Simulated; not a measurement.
Computed results, one entry a study.

```xyz
4
Lattice="3.428 0.000 0.000 -1.714 2.969 0.000 0.000 0.000 6.327" Properties=species:S:1:pos:R:3 pbc="T T T" subject="MgPbO2: relaxing a made-up structure" method="DFT, PBEsol, plane-wave PAW, files of the set soft_1, scalar-relativistic, no spin, cell and ions relaxed at zero pressure; PAW set soft_1 (and 1 further level or step)" program="unnamed code" settings_of_one_run="cutoff 420 eV, 8×8×5 k-mesh, Fermi-Dirac occupations, smearing width 0.05 eV, PAW set soft 1" cost="2 runs, 18 s in all on 4 threads of Arm Neoverse V2, shared host (the runs of this entry)" notes="Spin-orbit coupling is left out, which can matter for elements this heavy." space_group_relaxed="P3m1" conventional_cell="a = 3.428, b = 3.428, c = 6.327 Å; α = 90.0°, β = 90.0°, γ = 120.0°" volume_per_atom="16.09 Å³ (guess 17.17)"
Pb    0.000    0.000    0.059
Mg    1.714    0.990    3.199
O     0.000    0.000    2.764
O     1.714    0.990    5.229
```

```xyz
4
Lattice="1.639 0.946 5.677 -1.639 0.946 5.677 0.000 -1.892 5.677" Properties=species:S:1:pos:R:3 pbc="T T T" subject="A hypothetical structure for MgPbO2" method="DFT, PBEsol, plane-wave PAW, files of the set soft_1, scalar-relativistic, no spin, cell and ions relaxed at zero pressure; PAW set soft_1 (and 1 further level or step)" program="unnamed code" settings_of_one_run="cutoff 420 eV, 9×9×9 k-mesh, Fermi-Dirac occupations, smearing width 0.05 eV, PAW set soft 1" cost="2 runs, 13 s in all on 4 threads of Arm Neoverse V2, shared host (the runs of this entry)" notes="Spin-orbit coupling is left out, which can matter for elements this heavy." space_group_relaxed="R-3m" conventional_cell="a = 3.277, b = 3.277, c = 17.032 Å; α = 90.0°, β = 90.0°, γ = 120.0°" volume_per_atom="13.20 Å³ (guess 13.52)"
Pb    0.000    0.000    8.516
Mg    0.000    0.000    0.000
O     0.000    0.000   12.464
O     0.000    0.000    4.568
```

[Logs are printed without paths, hosts, clocks, repeated set-up lines and the standing remarks that a program may print on its own settings, such as how far it seeks lower states.]

[Hosts, paths, dates, database ids (printed as entryN), source tags and the programs' standing remarks are cut or masked in the printed files.]
